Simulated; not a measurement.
# Pulling apart: C2, between Pt (111) faces with pyramids, part 4 of 6

Aim: conductance and force as the electrodes are drawn apart.

DFT PBE, plane waves, PAW; relaxation of a junction, electrodes held but for their tips (the session's first sound run).

So far, conductance of the junction (G₀): step 3 (transmission, displacement 0 Å) 0.762; step 5 (displacement 0.3 Å) 0.856.

## Step 7: Transmission, displacement 0.6 Å

This step: DFT PBE, plane waves, PAW; transmission of a junction between electrodes.

The transmission is computed for this geometry in the same way.

input.yaml

```yaml
crystal:
  lattice:
    - [8.4216417639, 0.0, 0.0]
    - [4.210820882, 7.2933557091, 0.0]
    - [0.0, 0.0, 26.1858338385]
  atoms:
    - { symbol: Pt, position: [0.722222222, 0.722222222, 0.0] }
    - { symbol: Pt, position: [0.722222222, 0.055555556, 0.0] }
    - { symbol: Pt, position: [0.722222222, 0.388888889, 0.0] }
    - { symbol: Pt, position: [0.055555556, 0.722222222, 0.0] }
    - { symbol: Pt, position: [0.0555555557, 0.0555555557, 0.0] }
    - { symbol: Pt, position: [0.0555555557, 0.3888888887, 0.0] }
    - { symbol: Pt, position: [0.388888889, 0.722222222, 0.0] }
    - { symbol: Pt, position: [0.3888888887, 0.0555555557, 0.0] }
    - { symbol: Pt, position: [0.388888889, 0.388888889, 0.0] }
    - { symbol: Pt, position: [0.8333333333, 0.8333333333, 0.087531319] }
    - { symbol: Pt, position: [0.833333333, 0.166666667, 0.087531319] }
    - { symbol: Pt, position: [0.833333333, 0.5, 0.087531319] }
    - { symbol: Pt, position: [0.166666667, 0.833333333, 0.087531319] }
    - { symbol: Pt, position: [0.1666666667, 0.1666666667, 0.087531319] }
    - { symbol: Pt, position: [0.166666667, 0.5, 0.087531319] }
    - { symbol: Pt, position: [0.5, 0.833333333, 0.087531319] }
    - { symbol: Pt, position: [0.5, 0.166666667, 0.087531319] }
    - { symbol: Pt, position: [0.5, 0.5, 0.087531319] }
    - { symbol: Pt, position: [0.9444444443, 0.9444444443, 0.175062638] }
    - { symbol: Pt, position: [0.944444444, 0.277777778, 0.175062638] }
    - { symbol: Pt, position: [0.9444444443, 0.6111111113, 0.175062638] }
    - { symbol: Pt, position: [0.277777778, 0.944444444, 0.175062638] }
    - { symbol: Pt, position: [0.277777778, 0.277777778, 0.175062638] }
    - { symbol: Pt, position: [0.277777778, 0.611111111, 0.175062638] }
    - { symbol: Pt, position: [0.6111111113, 0.9444444443, 0.175062638] }
    - { symbol: Pt, position: [0.611111111, 0.277777778, 0.175062638] }
    - { symbol: Pt, position: [0.611111111, 0.611111111, 0.175062638] }
    - { symbol: Pt, position: [0.3950760676, 0.3950760676, 0.2607916741] }
    - { symbol: Pt, position: [0.7098478647, 0.3950760676, 0.2607916741] }
    - { symbol: Pt, position: [0.3950760676, 0.7098478647, 0.2607916741] }
    - { symbol: Pt, position: [0.5, 0.5, 0.3555552273] }
    - { symbol: C, position: [0.5, 0.5, 0.4309054428] }
    - { symbol: C, position: [0.5, 0.5, 0.4815632382] }
    - { symbol: Pt, position: [0.5, 0.5, 0.5569134537] }
    - { symbol: Pt, position: [0.6049239324, 0.6049239324, 0.6516770069] }
    - { symbol: Pt, position: [0.2901521353, 0.6049239324, 0.6516770069] }
    - { symbol: Pt, position: [0.6049239324, 0.2901521353, 0.6516770069] }
    - { symbol: Pt, position: [0.388888889, 0.388888889, 0.737406043] }
    - { symbol: Pt, position: [0.388888889, 0.722222222, 0.737406043] }
    - { symbol: Pt, position: [0.3888888887, 0.0555555557, 0.737406043] }
    - { symbol: Pt, position: [0.722222222, 0.388888889, 0.737406043] }
    - { symbol: Pt, position: [0.722222222, 0.722222222, 0.737406043] }
    - { symbol: Pt, position: [0.722222222, 0.055555556, 0.737406043] }
    - { symbol: Pt, position: [0.0555555557, 0.3888888887, 0.737406043] }
    - { symbol: Pt, position: [0.055555556, 0.722222222, 0.737406043] }
    - { symbol: Pt, position: [0.0555555557, 0.0555555557, 0.737406043] }
    - { symbol: Pt, position: [0.5, 0.5, 0.824937362] }
    - { symbol: Pt, position: [0.5, 0.833333333, 0.824937362] }
    - { symbol: Pt, position: [0.5, 0.166666667, 0.824937362] }
    - { symbol: Pt, position: [0.833333333, 0.5, 0.824937362] }
    - { symbol: Pt, position: [0.8333333333, 0.8333333333, 0.824937362] }
    - { symbol: Pt, position: [0.833333333, 0.166666667, 0.824937362] }
    - { symbol: Pt, position: [0.166666667, 0.5, 0.824937362] }
    - { symbol: Pt, position: [0.166666667, 0.833333333, 0.824937362] }
    - { symbol: Pt, position: [0.1666666667, 0.1666666667, 0.824937362] }
    - { symbol: Pt, position: [0.611111111, 0.611111111, 0.912468681] }
    - { symbol: Pt, position: [0.6111111113, 0.9444444443, 0.912468681] }
    - { symbol: Pt, position: [0.611111111, 0.277777778, 0.912468681] }
    - { symbol: Pt, position: [0.9444444443, 0.6111111113, 0.912468681] }
    - { symbol: Pt, position: [0.9444444443, 0.9444444443, 0.912468681] }
    - { symbol: Pt, position: [0.944444444, 0.277777778, 0.912468681] }
    - { symbol: Pt, position: [0.277777778, 0.611111111, 0.912468681] }
    - { symbol: Pt, position: [0.277777778, 0.944444444, 0.912468681] }
    - { symbol: Pt, position: [0.277777778, 0.277777778, 0.912468681] }
kpoints:
  mp_grid: { grid: [4, 4, 1] }
scf:
  occupations: { method: fermi_dirac, width: 0.1 }
hamiltonian:
  xc: pbe
output:
  transmission:
    leads: [[55, 0]]
    e_range: [-0.42, 0.42]
    de: 0.035
    kmesh: [4, 4]
  write_potential: true
  write_density: true
  volumetric_format: npy
```

Started as:

```sh
$ dft run input.yaml --threads 8 --pin off --max-ram 49152MiB --backend cuda --events-out ev --progress --plain --runs-dir out
```

Numbers of over 12 decimals in the logs are rounded to 6 here.

What it wrote:

```text
[...]
GPU FFT provider: cuFFT
GPU libraries: cuBLAS 13.8.2, cuFFT 12.4.0, cuSOLVER 12.3.4
Crystal: 64 atoms, lattice volume = 1608.387 Å³
Basis set: ecut = 420 eV, 31341 PW (Γ)
Bands: 675, of which v1, the nominal top of the filled ones, is band 562 counted from 1 (561 counted from 0)
Symmetry: 12 space group operations
[...]
k-points: 4 of 16
[...]
--- Transmission ---
  basis      : 547 plane waves across, 45 finite elements along
  points     : 4, standing for a mesh of 4 x 4
  on the GPU : 4 of these points
[...]
filled         : 29.9 meV over the level at which it is neutral
    channels       : 1.381250e1 a spin
[...]
junction   : crystal 0 to crystal 0, -0.45 to 23.45 Å
    transmission   : 9.063038e-1 a spin
[...]
resistance     : 7.4957e-3 Ω µm² beyond half of each lead's own
[key lines of the parts left out:]
SCF converged after 12 iterations
Free energy (F): -776908.513766 eV
Fermi energy:    11.187606 eV
```

It took 3.3 min on 1 × NVIDIA H100 80GB HBM3 with 8 threads of AMD EPYC 7R13 (Zen 3), shared host; peak memory 4.1 GiB.

The conductance is 0.984 G₀. The conductance is 1.2 times that of the last run that gave one. The lead's Hamiltonian steps by 61.5 meV, which the program calls too much for a lead. The largest term of the program's error estimate is 263 %, from the steps of its leads' Hamiltonians or their offsets.

## Step 8: Relaxing the junction, displacement 0.9 Å

This step: DFT PBE, plane waves, PAW; relaxation of a junction, electrodes held but for their tips.

The electrodes are moved to a displacement of 0.9 Å, starting from the last relaxed geometry, with the added length put in thirds behind each tip atom and into one gap between the tips; the free atoms then relax.

The cell differs from the one that the last finished run ended in (c 26.186 → 26.486 Å).

input.yaml

```yaml
crystal:
  lattice:
    - [8.4216417639, 0.0, 0.0]
    - [4.210820882, 7.2933557091, 0.0]
    - [0.0, 0.0, 26.4858338385]
  atoms:
    - { symbol: Pt, position: [0.722222222, 0.722222222, 0.0] }
    - { symbol: Pt, position: [0.722222222, 0.055555556, 0.0] }
    - { symbol: Pt, position: [0.722222222, 0.388888889, 0.0] }
    - { symbol: Pt, position: [0.055555556, 0.722222222, 0.0] }
    - { symbol: Pt, position: [0.055555556, 0.055555556, 0.0] }
    - { symbol: Pt, position: [0.055555556, 0.388888889, 0.0] }
    - { symbol: Pt, position: [0.388888889, 0.722222222, 0.0] }
    - { symbol: Pt, position: [0.388888889, 0.055555556, 0.0] }
    - { symbol: Pt, position: [0.388888889, 0.388888889, 0.0] }
    - { symbol: Pt, position: [0.833333333, 0.833333333, 0.086539868] }
    - { symbol: Pt, position: [0.833333333, 0.166666667, 0.086539868] }
    - { symbol: Pt, position: [0.833333333, 0.5, 0.086539868] }
    - { symbol: Pt, position: [0.166666667, 0.833333333, 0.086539868] }
    - { symbol: Pt, position: [0.166666667, 0.166666667, 0.086539868] }
    - { symbol: Pt, position: [0.166666667, 0.5, 0.086539868] }
    - { symbol: Pt, position: [0.5, 0.833333333, 0.086539868] }
    - { symbol: Pt, position: [0.5, 0.166666667, 0.086539868] }
    - { symbol: Pt, position: [0.5, 0.5, 0.086539868] }
    - { symbol: Pt, position: [0.944444444, 0.944444444, 0.173079737] }
    - { symbol: Pt, position: [0.944444444, 0.277777778, 0.173079737] }
    - { symbol: Pt, position: [0.944444444, 0.611111111, 0.173079737] }
    - { symbol: Pt, position: [0.277777778, 0.944444444, 0.173079737] }
    - { symbol: Pt, position: [0.277777778, 0.277777778, 0.173079737] }
    - { symbol: Pt, position: [0.277777778, 0.611111111, 0.173079737] }
    - { symbol: Pt, position: [0.611111111, 0.944444444, 0.173079737] }
    - { symbol: Pt, position: [0.611111111, 0.277777778, 0.173079737] }
    - { symbol: Pt, position: [0.611111111, 0.611111111, 0.173079737] }
    - { symbol: Pt, position: [0.395076068, 0.395076068, 0.257837736] }
    - { symbol: Pt, position: [0.709847865, 0.395076068, 0.257837736] }
    - { symbol: Pt, position: [0.395076068, 0.709847865, 0.257837736] }
    - { symbol: Pt, position: [0.5, 0.5, 0.355303524] }
    - { symbol: C, position: [0.5, 0.5, 0.429800262] }
    - { symbol: C, position: [0.5, 0.5, 0.483659869] }
    - { symbol: Pt, position: [0.5, 0.5, 0.558156607] }
    - { symbol: Pt, position: [0.604923932, 0.604923932, 0.655622395] }
    - { symbol: Pt, position: [0.290152135, 0.604923932, 0.655622395] }
    - { symbol: Pt, position: [0.604923932, 0.290152135, 0.655622395] }
    - { symbol: Pt, position: [0.388888889, 0.388888889, 0.740380395] }
    - { symbol: Pt, position: [0.388888889, 0.722222222, 0.740380395] }
    - { symbol: Pt, position: [0.388888889, 0.055555556, 0.740380395] }
    - { symbol: Pt, position: [0.722222222, 0.388888889, 0.740380395] }
    - { symbol: Pt, position: [0.722222222, 0.722222222, 0.740380395] }
    - { symbol: Pt, position: [0.722222222, 0.055555556, 0.740380395] }
    - { symbol: Pt, position: [0.055555556, 0.388888889, 0.740380395] }
    - { symbol: Pt, position: [0.055555556, 0.722222222, 0.740380395] }
    - { symbol: Pt, position: [0.055555556, 0.055555556, 0.740380395] }
    - { symbol: Pt, position: [0.5, 0.5, 0.826920263] }
    - { symbol: Pt, position: [0.5, 0.833333333, 0.826920263] }
    - { symbol: Pt, position: [0.5, 0.166666667, 0.826920263] }
    - { symbol: Pt, position: [0.833333333, 0.5, 0.826920263] }
    - { symbol: Pt, position: [0.833333333, 0.833333333, 0.826920263] }
    - { symbol: Pt, position: [0.833333333, 0.166666667, 0.826920263] }
    - { symbol: Pt, position: [0.166666667, 0.5, 0.826920263] }
    - { symbol: Pt, position: [0.166666667, 0.833333333, 0.826920263] }
    - { symbol: Pt, position: [0.166666667, 0.166666667, 0.826920263] }
    - { symbol: Pt, position: [0.611111111, 0.611111111, 0.913460132] }
    - { symbol: Pt, position: [0.611111111, 0.944444444, 0.913460132] }
    - { symbol: Pt, position: [0.611111111, 0.277777778, 0.913460132] }
    - { symbol: Pt, position: [0.944444444, 0.611111111, 0.913460132] }
    - { symbol: Pt, position: [0.944444444, 0.944444444, 0.913460132] }
    - { symbol: Pt, position: [0.944444444, 0.277777778, 0.913460132] }
    - { symbol: Pt, position: [0.277777778, 0.611111111, 0.913460132] }
    - { symbol: Pt, position: [0.277777778, 0.944444444, 0.913460132] }
    - { symbol: Pt, position: [0.277777778, 0.277777778, 0.913460132] }
kpoints:
  mp_grid: { grid: [2, 2, 1] }
scf:
  occupations: { method: fermi_dirac, width: 0.1 }
hamiltonian:
  xc: pbe
relax:
  constraints:
    - { sites: [0, 1, 2, 3, 4, 5, 6, 7, 8, 9, 10, 11, 12, 13, 14, 15, 16, 17, 18, 19, 20, 21, 22, 23, 24, 25, 26, 37, 38, 39, 40, 41, 42, 43, 44, 45, 46, 47, 48, 49, 50, 51, 52, 53, 54, 55, 56, 57, 58, 59, 60, 61, 62, 63] }
  f_tol: 0.05
  max_steps: 45
```

What it wrote:

```text
[...]
GPU FFT provider: cuFFT
GPU libraries: cuBLAS 13.8.2, cuFFT 12.4.0, cuSOLVER 12.3.4
Crystal: 64 atoms, lattice volume = 1626.814 Å³
Basis set: ecut = 420 eV, 31811 PW (Γ), exchange–correlation on 120×120×360 points (8 copies of the dense FFT grid, shifted against one another)
Bands: 675, of which v1, the nominal top of the filled ones, is band 562 counted from 1 (561 counted from 0)
Symmetry: 12 space group operations
[...]
- { symbol: Pt, position: [0.388889, 0.055556, -2.1874999869223722e-10] }
[...]
- { symbol: C, position: [0.5, 0.500000, 0.431585] }
    - { symbol: C, position: [0.5, 0.500000, 0.481875] }
[...]
- { symbol: Pt, position: [0.944444, 0.277777778, 0.913460] }
    - { symbol: Pt, position: [0.277778, 0.611111, 0.913460] }
    - { symbol: Pt, position: [0.277778, 0.944444, 0.913460] }
    - { symbol: Pt, position: [0.277778, 0.277778, 0.913460] }
[key lines of the parts left out:]
SCF converged after 6 iterations
Free energy (F): -776909.854196 eV
Fermi energy:    10.976194 eV
```

Run time: 6.1 s. Hardware: 1 × NVIDIA H100 80GB HBM3 with 8 threads; peak memory 1.4 GiB.

The steps of the relaxation:

```
step  energy less that of the first step (eV)  largest force component (eV/Å)
   1                                   0.0000                          2.6406
   2                                  -0.1369                          1.4278
   3                                  -0.1682                          0.6080
   4                                  -0.1747                          0.0201
   5                                  -0.1748                          0.0202
```

Forces are held to the 12 operations that the run works with; a distortion that breaks them can't arise in this run.

The atoms that moved most (Å):

```csv
atom,dx,dy,dz,length
Pt31,0.000,0.000,0.075,0.075
Pt34,0.000,0.000,-0.075,0.075
C32,0.000,0.000,0.047,0.047
C33,0.000,0.000,-0.047,0.047
Pt36,0.001,-0.001,0.010,0.010
Pt37,0.000,0.001,0.010,0.010
Pt35,-0.001,-0.001,0.010,0.010
Pt30,0.000,-0.001,-0.010,0.010
```

The largest force component on a free atom ends at 0.020 eV/Å, under the limit of 0.05. The apex atoms end 5.22 Å apart, and their nearest bridge atoms lie at 1.95 Å (Pt–C) and 1.95 Å (Pt–C).

## Step 9: The open system, displacement 0.9 Å

This step: DFT PBE, plane waves, PAW; transmission of a junction between electrodes.

The transmission is computed for this geometry in the same way.

input.yaml

```yaml
crystal:
  lattice:
    - [8.4216417639, 0.0, 0.0]
    - [4.210820882, 7.2933557091, 0.0]
    - [0.0, 0.0, 26.4858338385]
  atoms:
    - { symbol: Pt, position: [0.722222222, 0.722222222, -2.0e-10] }
    - { symbol: Pt, position: [0.722222222, 0.055555556, -2.0e-10] }
    - { symbol: Pt, position: [0.722222222, 0.388888889, -2.0e-10] }
    - { symbol: Pt, position: [0.055555556, 0.722222222, -2.0e-10] }
    - { symbol: Pt, position: [0.0555555557, 0.0555555557, -2.0e-10] }
    - { symbol: Pt, position: [0.0555555557, 0.3888888887, -2.0e-10] }
    - { symbol: Pt, position: [0.388888889, 0.722222222, -2.0e-10] }
    - { symbol: Pt, position: [0.3888888887, 0.0555555557, -2.0e-10] }
    - { symbol: Pt, position: [0.388888889, 0.388888889, -2.0e-10] }
    - { symbol: Pt, position: [0.8333333333, 0.8333333333, 0.0865398683] }
    - { symbol: Pt, position: [0.833333333, 0.166666667, 0.0865398683] }
    - { symbol: Pt, position: [0.833333333, 0.5, 0.0865398683] }
    - { symbol: Pt, position: [0.166666667, 0.833333333, 0.0865398683] }
    - { symbol: Pt, position: [0.1666666667, 0.1666666667, 0.0865398683] }
    - { symbol: Pt, position: [0.166666667, 0.5, 0.0865398683] }
    - { symbol: Pt, position: [0.5, 0.833333333, 0.0865398683] }
    - { symbol: Pt, position: [0.5, 0.166666667, 0.0865398683] }
    - { symbol: Pt, position: [0.5, 0.5, 0.0865398683] }
    - { symbol: Pt, position: [0.9444444443, 0.9444444443, 0.1730797368] }
    - { symbol: Pt, position: [0.944444444, 0.277777778, 0.1730797368] }
    - { symbol: Pt, position: [0.9444444443, 0.6111111113, 0.1730797368] }
    - { symbol: Pt, position: [0.277777778, 0.944444444, 0.1730797368] }
    - { symbol: Pt, position: [0.277777778, 0.277777778, 0.1730797368] }
    - { symbol: Pt, position: [0.277777778, 0.611111111, 0.1730797368] }
    - { symbol: Pt, position: [0.6111111113, 0.9444444443, 0.1730797368] }
    - { symbol: Pt, position: [0.611111111, 0.277777778, 0.1730797368] }
    - { symbol: Pt, position: [0.611111111, 0.611111111, 0.1730797368] }
    - { symbol: Pt, position: [0.395150011, 0.395150011, 0.2574459004] }
    - { symbol: Pt, position: [0.709699978, 0.395150011, 0.2574459004] }
    - { symbol: Pt, position: [0.395150011, 0.709699978, 0.2574459004] }
    - { symbol: Pt, position: [0.5, 0.5, 0.3581347381] }
    - { symbol: C, position: [0.5, 0.5, 0.4315852297] }
    - { symbol: C, position: [0.5, 0.5, 0.4818749019] }
    - { symbol: Pt, position: [0.5, 0.5, 0.5553253934] }
    - { symbol: Pt, position: [0.604849989, 0.604849989, 0.6560142311] }
    - { symbol: Pt, position: [0.290300022, 0.604849989, 0.6560142311] }
    - { symbol: Pt, position: [0.604849989, 0.290300022, 0.6560142311] }
    - { symbol: Pt, position: [0.388888889, 0.388888889, 0.7403803948] }
    - { symbol: Pt, position: [0.388888889, 0.722222222, 0.7403803948] }
    - { symbol: Pt, position: [0.3888888887, 0.0555555557, 0.7403803948] }
    - { symbol: Pt, position: [0.722222222, 0.388888889, 0.7403803948] }
    - { symbol: Pt, position: [0.722222222, 0.722222222, 0.7403803948] }
    - { symbol: Pt, position: [0.722222222, 0.055555556, 0.7403803948] }
    - { symbol: Pt, position: [0.0555555557, 0.3888888887, 0.7403803948] }
    - { symbol: Pt, position: [0.055555556, 0.722222222, 0.7403803948] }
    - { symbol: Pt, position: [0.0555555557, 0.0555555557, 0.7403803948] }
    - { symbol: Pt, position: [0.5, 0.5, 0.8269202633] }
    - { symbol: Pt, position: [0.5, 0.833333333, 0.8269202633] }
    - { symbol: Pt, position: [0.5, 0.166666667, 0.8269202633] }
    - { symbol: Pt, position: [0.833333333, 0.5, 0.8269202633] }
    - { symbol: Pt, position: [0.8333333333, 0.8333333333, 0.8269202633] }
    - { symbol: Pt, position: [0.833333333, 0.166666667, 0.8269202633] }
    - { symbol: Pt, position: [0.166666667, 0.5, 0.8269202633] }
    - { symbol: Pt, position: [0.166666667, 0.833333333, 0.8269202633] }
    - { symbol: Pt, position: [0.1666666667, 0.1666666667, 0.8269202633] }
    - { symbol: Pt, position: [0.611111111, 0.611111111, 0.9134601318] }
    - { symbol: Pt, position: [0.6111111113, 0.9444444443, 0.9134601318] }
    - { symbol: Pt, position: [0.611111111, 0.277777778, 0.9134601318] }
    - { symbol: Pt, position: [0.9444444443, 0.6111111113, 0.9134601318] }
    - { symbol: Pt, position: [0.9444444443, 0.9444444443, 0.9134601318] }
    - { symbol: Pt, position: [0.944444444, 0.277777778, 0.9134601318] }
    - { symbol: Pt, position: [0.277777778, 0.611111111, 0.9134601318] }
    - { symbol: Pt, position: [0.277777778, 0.944444444, 0.9134601318] }
    - { symbol: Pt, position: [0.277777778, 0.277777778, 0.9134601318] }
kpoints:
  mp_grid: { grid: [4, 4, 1] }
scf:
  occupations: { method: fermi_dirac, width: 0.1 }
hamiltonian:
  xc: pbe
output:
  transmission:
    leads: [[55, 0]]
    e_range: [-0.42, 0.42]
    de: 0.035
    kmesh: [4, 4]
  write_potential: true
  write_density: true
  volumetric_format: npy
```

What it wrote:

```text
[...]
GPU FFT provider: cuFFT
GPU libraries: cuBLAS 13.8.2, cuFFT 12.4.0, cuSOLVER 12.3.4
Crystal: 64 atoms, lattice volume = 1626.814 Å³
Basis set: ecut = 420 eV, 31811 PW (Γ)
Bands: 675, of which v1, the nominal top of the filled ones, is band 562 counted from 1 (561 counted from 0)
Symmetry: 12 space group operations
[...]
k-points: 4 of 16
[...]
--- Transmission ---
  basis      : 547 plane waves across, 46 finite elements along
  points     : 4, standing for a mesh of 4 x 4
  on the GPU : 4 of these points
[...]
filled         : 29.6 meV over the level at which it is neutral
    channels       : 1.456250e1 a spin
[...]
junction   : crystal 0 to crystal 0, -0.45 to 23.75 Å
    transmission   : 1.067086e0 a spin
[...]
resistance     : 6.3059e-3 Ω µm² beyond half of each lead's own
[key lines of the parts left out:]
SCF converged after 13 iterations
Free energy (F): -776907.614643 eV
Fermi energy:    10.987810 eV
```

It took 3.3 min on 1 × NVIDIA H100 80GB HBM3 with 8 threads; peak memory 4.1 GiB.

Transmission, one spin against energy, zero at the Fermi level:

| energy (eV) | transmission, one spin |
| --- | --- |
| -0.420 | 2.03 |
| -0.385 | 2.06 |
| -0.350 | 2.01 |
| -0.315 | 1.72 |
| -0.280 | 1.29 |
| -0.245 | 1.25 |
| -0.210 | 1.23 |
| -0.175 | 1.23 |
| -0.140 | 1.10 |
| -0.105 | 0.943 |
| -0.070 | 1.15 |
| -0.035 | 0.913 |
| 0.000 | 1.07 |
| 0.035 | 1.30 |
| 0.070 | 1.57 |
| 0.105 | 2.02 |
| 0.140 | 1.84 |
| 0.175 | 1.09 |
| 0.210 | 0.820 |
| 0.245 | 0.589 |
| 0.280 | 0.481 |
| 0.315 | 0.412 |
| 0.350 | 0.362 |
| 0.385 | 0.326 |
| 0.420 | 0.299 |

The conductance is 1.16 G₀. The conductance is 1.2 times that of the last run that gave one. The lead's Hamiltonian steps by 60.5 meV, which the program calls too much for a lead. The largest term of the program's error estimate is 160 %, from the steps of its leads' Hamiltonians or their offsets.

(Part 4 of 6 ends here.)

[Logs are printed without paths, hosts, clocks, repeated set-up lines and the standing remarks that a program may print on its own settings, such as how far it seeks lower states.]

[Hosts, paths, dates, database ids (printed as entryN), source tags and the programs' standing remarks are cut or masked in the printed files.]
